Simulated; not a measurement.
Al5InSb5As (zincblende [001] superlattice), computed twice by G0W0.

The cell holds 12 atoms: 1 In, 1 As, 5 Al and 5 Sb. Cell: a = 4.352 Å, b = 4.340 Å, c = 18.379 Å, α = 90.0°, β = 90.0°, γ = 90.0°. It derives from InAs. Regions: InAs, 2 atoms (1 In and 1 As); AlSb, 10 atoms (5 Al and 5 Sb). The structure's axis is c.

```xyz
12
Lattice="4.3521 0.0000 0.0000 0.0000 4.3397 0.0000 0.0000 0.0000 18.3785" Properties=species:S:1:pos:R:3 pbc="T T T"
In    0.0000    0.0000    0.9245
As    2.1760    0.0000    2.4460
Al    2.1760    2.1699    3.7314
Sb    0.0000    2.1699    5.2595
Al    0.0000    0.0000    6.7998
Sb    2.1760    0.0000    8.3377
Al    2.1760    2.1699    9.8809
Sb    0.0000    2.1699   11.4177
Al    0.0000    0.0000   12.9618
Sb    2.1760    0.0000   14.4991
Al    2.1760    2.1699   16.0455
Sb    0.0000    2.1699   17.5632
```

The structure was relaxed with PBEsol. The runs that relaxed it are not among those shown. Spin-orbit coupling is left out unless a run names it.

The first (start PBEsol, 4×4×2 mesh, 1447 empty bands, screening to 150 eV, PAW set soft_1 files; 1 × NVIDIA H100 80GB HBM3 (shared by 6 runs) with 3 threads of AMD EPYC 7R13 (Zen 3), shared host) gave, on its mesh: starting gap 0.82 eV, G0W0 gap 1.44 eV, RPA ε∞ (mean) 16.78, 5.4 min.

The second gave: starting gap 0.82 eV, G0W0 gap 1.30 eV, RPA ε∞ (mean) 16.79, 65 s.

**Question.** What was changed in the input? Choose among start, files, mesh, bands and cutoff, frequency model or another key.

Changed: empty bands from 1447 to 366 and screening cutoff (eV) from 150.0 to 60. The starting gap stayed, which rules out the functional and points to the GW step. Other changes could give like numbers; this is the one that was made.

Limits: not at the basis limit; no spin-orbit coupling; coarse k mesh.

[Paths, hosts, dates, memory and timing lines, banners, echoed tables and standing remarks are left out of the program output.]

[Logs are printed without paths, hosts, clocks, repeated set-up lines and the standing remarks that a program may print on its own settings, such as how far it seeks lower states.]

[Runs of the session that timed out or met a known fault of the program may be left out.]

[Cells called generated may have been cut or substituted from an entry of the Crystallography Open Database or the Materials Project.]

[Hosts, paths, dates, database ids (printed as entryN), source tags and the programs' standing remarks are cut or masked in the printed files.]
